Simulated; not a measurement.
## Straining SnSe2 (P-3m1): density functionals against G0W0

Aim: how the gap of SnSe2 (P-3m1) follows strain, by a semilocal functional, a hybrid and G0W0.

Calculated with an electronic-structure code; a semilocal functional, HSE06 and G0W0, plane waves, PAW.

This is a report of a sequence of runs, with most program output left out.

## 1. Starting point

The structure is trigonal, space group P-3m1 (No. 164). The conventional cell has a = 3.811 Å, b = 3.811 Å, c = 6.136 Å, α = 90.00°, β = 90.00°, γ = 120.00°. Sn has 6 Se at 2.68 Å nearest. Nearest to Se lie 3 Sn at 2.68 Å. Farther neighbours and most contacts between anions are not listed.

The start is a cell from the Crystallography Open Database.

## 2. Unstrained: relaxing the ions

A relaxation at this level of theory: leftover forces would pass straight into the levels.

This step: DFT, PBE, plane waves, PAW; PAW set soft_1.

Input file input.yaml:

```yaml
crystal:
  lattice:
    - [3.811, 0.0, 0.0]
    - [-1.9055, 3.3004228138, 0.0]
    - [0.0, 0.0, 6.136]
  atoms:
    - { symbol: Sn, position: [0.0, 0.0, 0.0] }
    - { symbol: Se, position: [0.3333333333, 0.6666666667, 0.249] }
    - { symbol: Se, position: [0.6666666667, 0.3333333333, 0.751] }
kpoints:
  mp_grid: { grid: [6, 6, 4] }
hamiltonian:
  xc: pbe
  pseudopotentials: { kind: paw, paw: { folder: soft_1 } }
scf:
  occupations: { method: fermi_dirac, width: 0.02 }
relax:
  f_tol: 0.02
  max_steps: 60
```

On the command line:

```bash
> dft run input.yaml --threads 3 --pin off --max-ram 92160MiB --backend cuda --events-out ev --progress --plain --runs-dir out --devices 1 --max-vram 13GiB
```

Run time: 5.4 s. Hardware: 1 × NVIDIA H100 80GB HBM3 (shared by 6 runs) with 3 threads of AMD EPYC 7R13 (Zen 3), shared host; peak memory 0.98 GiB; 5 s of CPU time.

The steps of the relaxation:

```
step  energy less that of the first step (eV)  largest force component (eV/Å)
   1                                   0.0000                          0.7784
   2                                   0.0716                          1.0219
   3                                  -0.0554                          0.1422
   4                                  -0.0574                          0.0113
   5                                  -0.0574                          0.0117
```

Relaxation step 2 was tried and not accepted.

The run keeps the 12 symmetry operations that it works with, so distortions that break them were not tested.

The atoms that moved most (Å):

```
atom     dx     dy      dz  length
 Se2  0.000  0.000   0.076   0.076
 Se3  0.000  0.000  -0.076   0.076
```

Final coordinates:

```xyz
3
Lattice="3.8110 0.0000 0.0000 -1.9055 3.3004 0.0000 0.0000 0.0000 6.1360" Properties=species:S:1:pos:R:3 pbc="T T T"
Sn    0.0000    0.0000    0.0000
Se    0.0000    2.2003    1.6042
Se    1.9055    1.1001    4.5318
```

## 3. Unstrained: relaxing the ions

input.yaml, the sections that differ from step 2:

```yaml
crystal:
  lattice:
    - [3.811, 0.0, 0.0]
    - [-1.9055, 3.3004228138, 0.0]
    - [0.0, 0.0, 6.136]
  atoms:
    - { symbol: Sn, position: [0.0, 0.0, 0.0] }
    - { symbol: Se, position: [0.3333333333, 0.6666666667, 0.2614399677] }
    - { symbol: Se, position: [0.6666666667, 0.3333333333, 0.7385600323] }
relax:
  f_tol: 0.01
output:
  write_density: true
  write_potential: true
  elf: true
  volumetric_format: npy
# kpoints, hamiltonian, scf: as in step 2
```

The job ended after 11 s (1 × NVIDIA H100 80GB HBM3 (shared by 6 runs) with 3 threads; peak memory 0.99 GiB).

No atom moved by 0.005 Å in the relaxation.

## 4. Unstrained: PBE

Input file input.yaml:

```yaml
crystal:
  lattice:
    - [3.811, 0.0, 0.0]
    - [-1.9055, 3.3004228138, 0.0]
    - [0.0, 0.0, 6.136]
  atoms:
    - { symbol: Sn, position: [0.0, 0.0, 0.0] }
    - { symbol: Se, position: [0.3333333333, 0.6666666667, 0.2612456939] }
    - { symbol: Se, position: [0.6666666667, 0.3333333333, 0.7387543061] }
kpoints:
  mp_grid: { grid: [12, 12, 4] }
  band_path:
    path:
      - [0.0, 0.0, 0.0]
      - [0.5, 0.0, 0.0]
      - [0.33333333, 0.33333333, 0.0]
      - [0.0, 0.0, 0.5]
      - [0.5, 0.0, 0.5]
      - [0.33333333, 0.33333333, 0.5]
      - [0.0833333333, 0.0833333333, 0.0]
      - [0.5, 0.0, 0.35]
    npoints: 1
hamiltonian:
  xc: pbe
  pseudopotentials: { kind: paw, paw: { folder: soft_1 } }
scf:
  occupations: { method: fermi_dirac, width: 0.02 }
  n_extra_bands: 5
output:
  eigenvalues: true
  forces: true
  stress: true
```

Run time: 4.5 s. Hardware: 1 × NVIDIA H100 80GB HBM3 (shared by 6 runs) with 3 threads; peak memory 0.94 GiB; 7.9 s of CPU time.

This step gave:

* pressure: 2.709 GPa
* gap: 0.5330 eV
* valence top at: k = (0.083, 0.083, 0.000)
* conduction bottom at: k = (0.500, 0.000, 0.350)
* least direct gap: 1.093 eV

The gap is indirect, with the least direct gap 0.56 eV higher.

## 5. Unstrained: G0W0

Now the one-shot GW correction: screening in the RPA, then the self-energy of the levels asked for. This step takes PAW set soft_1 files.

This step: G0W0 on PBE, plane waves, PAW; PAW set soft_1.

input.yaml, the sections that differ from step 4:

```yaml
kpoints:
  mp_grid: { grid: [6, 6, 4] }
scf:
  occupations: { method: fixed }
gw:
  n_empty_bands: 290
  ecut_chi: 140
  qp_bands: [v2, c2]
  qp_kpoints: band_edges
  screening: { model: contour_deformation }
# crystal, hamiltonian: as in step 4
# output: removed
```

It took 39 s on 1 × NVIDIA H100 80GB HBM3 (shared by 6 runs) with 3 threads; peak memory 1.6 GiB; 71 s of CPU time.

This step gave:

- bands summed: 313
- RPA ε∞ on this mesh (eigenvalues): 10.97, 14.36, 14.36
- plane waves in the screening matrix: 287
- q-points in the mesh: 144
- G0W0 gap on the mesh: 1.173 eV
- k of the valence top: 0, 0.1667, -0.25
- k of the conduction bottom: 0, -0.5, -0.5
- starting gap on the mesh: 0.7067 eV
- Z at the valence top: 0.7290
- Z at the conduction bottom: 0.7526
- least direct G0W0 gap on the computed points: 1.678 eV

The gap on the mesh goes from 0.71 eV to 1.17 eV, a correction of +0.47 eV. Between the two edge states, bare exchange in place of the xc potential would open the gap by 4.81 eV, and correlation takes back 4.35 eV. The start differs from the 0.53 eV found before because this mesh misses an edge.

## 6. Unstrained: HSE06

HSE06 mixes in a quarter of exact exchange at short range. Exchange couples all pairs of k points, which makes a full band path dear, so levels are read on the mesh and at chosen points.

This step: DFT, HSE06, plane waves, PAW; PAW set soft_1.

Input file input.yaml:

```yaml
crystal:
  lattice:
    - [3.811, 0.0, 0.0]
    - [-1.9055, 3.3004228138, 0.0]
    - [0.0, 0.0, 6.136]
  atoms:
    - { symbol: Sn, position: [0.0, 0.0, 0.0] }
    - { symbol: Se, position: [0.3333333333, 0.6666666667, 0.2612456939] }
    - { symbol: Se, position: [0.6666666667, 0.3333333333, 0.7387543061] }
kpoints:
  mp_grid: { grid: [6, 6, 2] }
  band_path:
    path:
      - [0.0, 0.0, 0.0]
      - [0.5, 0.0, 0.0]
      - [0.33333333, 0.33333333, 0.0]
      - [0.0, 0.0, 0.5]
      - [0.5, 0.0, 0.5]
      - [0.33333333, 0.33333333, 0.5]
      - [0.0833333333, 0.0833333333, 0.0]
      - [0.5, 0.0, 0.35]
    npoints: 1
hamiltonian:
  xc: hse06
  pseudopotentials: { kind: paw, paw: { folder: soft_1 } }
scf:
  occupations: { method: fixed }
  n_extra_bands: 5
output:
  eigenvalues: true
  write_density: true
  write_potential: true
  elf: true
  volumetric_format: npy
```

Wall time 21 s (1 × NVIDIA H100 80GB HBM3 (shared by 6 runs) with 3 threads); peak memory 1.2 GiB; 24 s of CPU time.

Numbers from this step:

| Item | Value |
| --- | --- |
| gap | 1.171 eV |
| valence top at | k = (0.083, 0.083, 0.000) |
| conduction bottom at | k = (0.500, 0.000, 0.350) |
| least direct gap | 1.871 eV |

The gap stands +0.64 eV against PBE.

## 7. Hydrostatic +2.0 %: relaxing the ions

This step: DFT, PBE, plane waves, PAW; PAW set soft_1.

The cell differs from the one that the last finished run ended in (a 3.811 → 3.887 Å, b 3.811 → 3.887 Å, c 6.136 → 6.259 Å).

Input file input.yaml:

```yaml
crystal:
  lattice:
    - [3.88722, 0.0, 0.0]
    - [-1.94361, 3.3664312701, 0.0]
    - [0.0, 0.0, 6.25872]
  atoms:
    - { symbol: Sn, position: [0.0, 0.0, 0.0] }
    - { symbol: Se, position: [0.3333333333, 0.6666666667, 0.2612456939] }
    - { symbol: Se, position: [0.6666666667, 0.3333333333, 0.7387543061] }
kpoints:
  mp_grid: { grid: [6, 6, 4] }
hamiltonian:
  xc: pbe
  pseudopotentials: { kind: paw, paw: { folder: soft_1 } }
scf:
  occupations: { method: fermi_dirac, width: 0.02 }
relax:
  f_tol: 0.01
```

It took 12 s on 1 × NVIDIA H100 80GB HBM3 (shared by 6 runs) with 3 threads; peak memory 0.97 GiB.

Step by step:

```
step  energy less that of the first step (eV)  largest force component (eV/Å)
   1                                   0.0000                          0.4421
   2                                   0.0560                          0.8734
   3                                  -0.0229                          0.0368
   4                                  -0.0230                          0.0048
```

Relaxation step 2 was tried and not accepted.

The run keeps the 12 symmetry operations that it works with, so distortions that break them were not tested.

The atoms that moved most (Å):

```
atom     dx     dy      dz  length
 Se3  0.000  0.000   0.052   0.052
 Se2  0.000  0.000  -0.052   0.052
```

The relaxed structure:

```xyz
3
Lattice="3.8872 0.0000 0.0000 -1.9436 3.3664 0.0000 0.0000 0.0000 6.2587" Properties=species:S:1:pos:R:3 pbc="T T T"
Sn    0.0000    0.0000    0.0000
Se    0.0000    2.2443    1.5831
Se    1.9436    1.1221    4.6756
```

## 8. Hydrostatic +2.0 %: PBE

Input file input.yaml:

```yaml
crystal:
  lattice:
    - [3.88722, 0.0, 0.0]
    - [-1.94361, 3.3664312701, 0.0]
    - [0.0, 0.0, 6.25872]
  atoms:
    - { symbol: Sn, position: [0.0, 0.0, 0.0] }
    - { symbol: Se, position: [0.3333333333, 0.6666666667, 0.2529474988] }
    - { symbol: Se, position: [0.6666666667, 0.3333333333, 0.7470525012] }
kpoints:
  mp_grid: { grid: [12, 12, 4] }
  band_path:
    path:
      - [0.0, 0.0, 0.0]
      - [0.5, 0.0, 0.0]
      - [0.33333333, 0.33333333, 0.0]
      - [0.0, 0.0, 0.5]
      - [0.5, 0.0, 0.5]
      - [0.33333333, 0.33333333, 0.5]
      - [0.0833333333, 0.0833333333, 0.0]
      - [0.5, 0.0, 0.35]
    npoints: 1
hamiltonian:
  xc: pbe
  pseudopotentials: { kind: paw, paw: { folder: soft_1 } }
scf:
  occupations: { method: fermi_dirac, width: 0.02 }
  n_extra_bands: 5
output:
  eigenvalues: true
  forces: true
  stress: true
  write_density: true
  write_potential: true
  elf: true
  volumetric_format: npy
```

The job ended after 11 s (1 × NVIDIA H100 80GB HBM3 (shared by 6 runs) with 3 threads; peak memory 0.96 GiB; 20 s of CPU time).

Numbers from this step:

| Property | Result |
| --- | --- |
| pressure | 0.4577 GPa |
| gap | 0.5999 eV |
| valence top at | k = (0.083, 0.083, 0.000) |
| conduction bottom at | k = (0.500, 0.000, 0.350) |
| least direct gap | 0.8712 eV |

The gap is indirect, with the least direct gap 0.27 eV higher.

## 9. Hydrostatic +2.0 %: G0W0

This step: G0W0 on PBE, plane waves, PAW; PAW set soft_1.

input.yaml, the sections that differ from step 8:

```yaml
kpoints:
  mp_grid: { grid: [6, 6, 4] }
scf:
  occupations: { method: fixed }
gw:
  n_empty_bands: 290
  ecut_chi: 140
  qp_bands: [v2, c2]
  qp_kpoints: band_edges
  screening: { model: contour_deformation }
# crystal, hamiltonian: as in step 8
# output: removed
```

Elapsed: 69 s, on 1 × NVIDIA H100 80GB HBM3 (shared by 6 runs) with 3 threads; peak memory 1.7 GiB; 2 min of CPU time.

Numbers from this step:

| Quantity | Value |
| --- | --- |
| bands summed | 313 |
| RPA ε∞ on this mesh (eigenvalues) | 10.73, 13.31, 13.31 |
| plane waves in the screening matrix | 313 |
| G0W0 gap on the mesh | 1.262 eV |
| k of the valence top | 0, 0.1667, -0.25 |
| k of the conduction bottom | 0, -0.5, -0.5 |
| starting gap on the mesh | 0.7598 eV |
| least direct G0W0 gap on the computed points | 1.439 eV |

The gap on the mesh goes from 0.76 eV to 1.26 eV, a correction of +0.50 eV, though a band edge has moved to another state. The start differs from the 0.60 eV found before because this mesh misses an edge.

## 10. Hydrostatic +2.0 %: HSE06

This step: DFT, HSE06, plane waves, PAW; PAW set soft_1.

Input file input.yaml:

```yaml
crystal:
  lattice:
    - [3.88722, 0.0, 0.0]
    - [-1.94361, 3.3664312701, 0.0]
    - [0.0, 0.0, 6.25872]
  atoms:
    - { symbol: Sn, position: [0.0, 0.0, 0.0] }
    - { symbol: Se, position: [0.3333333333, 0.6666666667, 0.2529474988] }
    - { symbol: Se, position: [0.6666666667, 0.3333333333, 0.7470525012] }
kpoints:
  mp_grid: { grid: [6, 6, 2] }
  band_path:
    path:
      - [0.0, 0.0, 0.0]
      - [0.5, 0.0, 0.0]
      - [0.33333333, 0.33333333, 0.0]
      - [0.0, 0.0, 0.5]
      - [0.5, 0.0, 0.5]
      - [0.33333333, 0.33333333, 0.5]
      - [0.0833333333, 0.0833333333, 0.0]
      - [0.5, 0.0, 0.35]
    npoints: 1
hamiltonian:
  xc: hse06
  pseudopotentials: { kind: paw, paw: { folder: soft_1 } }
scf:
  occupations: { method: fixed }
  n_extra_bands: 5
output:
  eigenvalues: true
```

Wall time 18 s (1 × NVIDIA H100 80GB HBM3 (shared by 6 runs) with 3 threads); peak memory 1.3 GiB.

This step gave:

| Item | Value |
| --- | --- |
| gap | 1.255 eV |
| valence top at | k = (0.083, 0.083, 0.000) |
| conduction bottom at | k = (0.500, 0.000, 0.350) |
| least direct gap | 1.623 eV |

The gap stands +0.65 eV against PBE.

## 11. Hydrostatic +1.5 %: relaxing the ions

This step: DFT, PBE, plane waves, PAW; PAW set soft_1.

The cell differs from the one that the last finished run ended in (a 3.887 → 3.868 Å, b 3.887 → 3.868 Å, c 6.259 → 6.228 Å).

Input file input.yaml:

```yaml
crystal:
  lattice:
    - [3.868165, 0.0, 0.0]
    - [-1.9340825, 3.349929156, 0.0]
    - [0.0, 0.0, 6.22804]
  atoms:
    - { symbol: Sn, position: [0.0, 0.0, 0.0] }
    - { symbol: Se, position: [0.3333333333, 0.6666666667, 0.2612456939] }
    - { symbol: Se, position: [0.6666666667, 0.3333333333, 0.7387543061] }
kpoints:
  mp_grid: { grid: [6, 6, 4] }
hamiltonian:
  xc: pbe
  pseudopotentials: { kind: paw, paw: { folder: soft_1 } }
scf:
  occupations: { method: fermi_dirac, width: 0.02 }
relax:
  f_tol: 0.01
```

It took 7.9 s on 1 × NVIDIA H100 80GB HBM3 (shared by 6 runs) with 3 threads; peak memory 0.97 GiB; 7.3 s of CPU time.

Step by step:

```
step  energy less that of the first step (eV)  largest force component (eV/Å)
   1                                   0.0000                          0.3408
   2                                   0.0362                          0.6951
   3                                  -0.0131                          0.0309
   4                                  -0.0132                          0.0028
```

Relaxation step 2 was tried and not accepted.

The run keeps the 12 symmetry operations that it works with, so distortions that break them were not tested.

The atoms that moved most (Å):

```
atom     dx     dy      dz  length
 Se3  0.000  0.000   0.039   0.039
 Se2  0.000  0.000  -0.039   0.039
```

The relaxed structure:

```xyz
3
Lattice="3.8682 0.0000 0.0000 -1.9341 3.3499 0.0000 0.0000 0.0000 6.2280" Properties=species:S:1:pos:R:3 pbc="T T T"
Sn    0.0000    0.0000    0.0000
Se    0.0000    2.2333    1.5884
Se    1.9341    1.1166    4.6396
```

## 12. Hydrostatic +1.5 %: PBE

Input file input.yaml:

```yaml
crystal:
  lattice:
    - [3.868165, 0.0, 0.0]
    - [-1.9340825, 3.349929156, 0.0]
    - [0.0, 0.0, 6.22804]
  atoms:
    - { symbol: Sn, position: [0.0, 0.0, 0.0] }
    - { symbol: Se, position: [0.3333333333, 0.6666666667, 0.2550388103] }
    - { symbol: Se, position: [0.6666666667, 0.3333333333, 0.7449611897] }
kpoints:
  mp_grid: { grid: [12, 12, 4] }
  band_path:
    path:
      - [0.0, 0.0, 0.0]
      - [0.5, 0.0, 0.0]
      - [0.33333333, 0.33333333, 0.0]
      - [0.0, 0.0, 0.5]
      - [0.5, 0.0, 0.5]
      - [0.33333333, 0.33333333, 0.5]
      - [0.0833333333, 0.0833333333, 0.0]
      - [0.5, 0.0, 0.35]
    npoints: 1
hamiltonian:
  xc: pbe
  pseudopotentials: { kind: paw, paw: { folder: soft_1 } }
scf:
  occupations: { method: fermi_dirac, width: 0.02 }
  n_extra_bands: 5
output:
  eigenvalues: true
  forces: true
  stress: true
  write_density: true
  write_potential: true
  elf: true
  volumetric_format: npy
```

Elapsed: 5.8 s, on 1 × NVIDIA H100 80GB HBM3 (shared by 6 runs) with 3 threads; peak memory 0.96 GiB; 9.3 s of CPU time.

This step gave:

```yaml
pressure: 0.9557 GPa
gap: 0.5858 eV
valence_top_at: k = (0.083, 0.083, 0.000)
conduction_bottom_at: k = (0.500, 0.000, 0.350)
least_direct_gap: 0.9262 eV
```

The gap is indirect, with the least direct gap 0.34 eV higher.

## 13. Hydrostatic +1.5 %: G0W0

This step: G0W0 on PBE, plane waves, PAW; PAW set soft_1.

input.yaml, the sections that differ from step 12:

```yaml
kpoints:
  mp_grid: { grid: [6, 6, 4] }
scf:
  occupations: { method: fixed }
gw:
  n_empty_bands: 290
  ecut_chi: 140
  qp_bands: [v2, c2]
  qp_kpoints: band_edges
  screening: { model: contour_deformation }
# crystal, hamiltonian: as in step 12
# output: removed
```

The job ended after 56 s (1 × NVIDIA H100 80GB HBM3 (shared by 6 runs) with 3 threads; peak memory 1.7 GiB).

This step gave:

```
bands summed                                 : 313
RPA ε∞ on this mesh (eigenvalues)            : 10.72, 13.55, 13.55
plane waves in the screening matrix          : 313
G0W0 gap on the mesh                         : 1.240 eV
k of the valence top                         : 0, 0.1667, -0.25
k of the conduction bottom                   : 0, -0.5, -0.5
starting gap on the mesh                     : 0.7586 eV
least direct G0W0 gap on the computed points : 1.500 eV
```

The gap on the mesh goes from 0.76 eV to 1.24 eV, a correction of +0.48 eV. Between the two edge states, bare exchange in place of the xc potential would open the gap by 4.83 eV, and correlation takes back 4.36 eV. The start differs from the 0.59 eV found before because this mesh misses an edge.

## 14. Hydrostatic +1.5 %: HSE06

This step: DFT, HSE06, plane waves, PAW; PAW set soft_1.

Input file input.yaml:

```yaml
crystal:
  lattice:
    - [3.868165, 0.0, 0.0]
    - [-1.9340825, 3.349929156, 0.0]
    - [0.0, 0.0, 6.22804]
  atoms:
    - { symbol: Sn, position: [0.0, 0.0, 0.0] }
    - { symbol: Se, position: [0.3333333333, 0.6666666667, 0.2550388103] }
    - { symbol: Se, position: [0.6666666667, 0.3333333333, 0.7449611897] }
kpoints:
  mp_grid: { grid: [6, 6, 2] }
  band_path:
    path:
      - [0.0, 0.0, 0.0]
      - [0.5, 0.0, 0.0]
      - [0.33333333, 0.33333333, 0.0]
      - [0.0, 0.0, 0.5]
      - [0.5, 0.0, 0.5]
      - [0.33333333, 0.33333333, 0.5]
      - [0.0833333333, 0.0833333333, 0.0]
      - [0.5, 0.0, 0.35]
    npoints: 1
hamiltonian:
  xc: hse06
  pseudopotentials: { kind: paw, paw: { folder: soft_1 } }
scf:
  occupations: { method: fixed }
  n_extra_bands: 5
output:
  eigenvalues: true
  write_density: true
  write_potential: true
  elf: true
  volumetric_format: npy
```

It took 15 s on 1 × NVIDIA H100 80GB HBM3 (shared by 6 runs) with 3 threads; peak memory 1.3 GiB.

This step gave:

* gap: 1.236 eV
* valence top at: k = (0.083, 0.083, 0.000)
* conduction bottom at: k = (0.500, 0.000, 0.350)
* least direct gap: 1.685 eV

The gap stands +0.65 eV against PBE.

(Part 1 of 2 ends here.)

[Paths, hosts, dates, memory and timing lines, banners, echoed tables and standing remarks are left out of the program output.]

[Logs are printed without paths, hosts, clocks, repeated set-up lines and the standing remarks that a program may print on its own settings, such as how far it seeks lower states.]

[Runs of the session that timed out or met a known fault of the program may be left out.]

[Cells called generated may have been cut or substituted from an entry of the Crystallography Open Database or the Materials Project.]

[Hosts, paths, dates, database ids (printed as entryN), source tags and the programs' standing remarks are cut or masked in the printed files.]
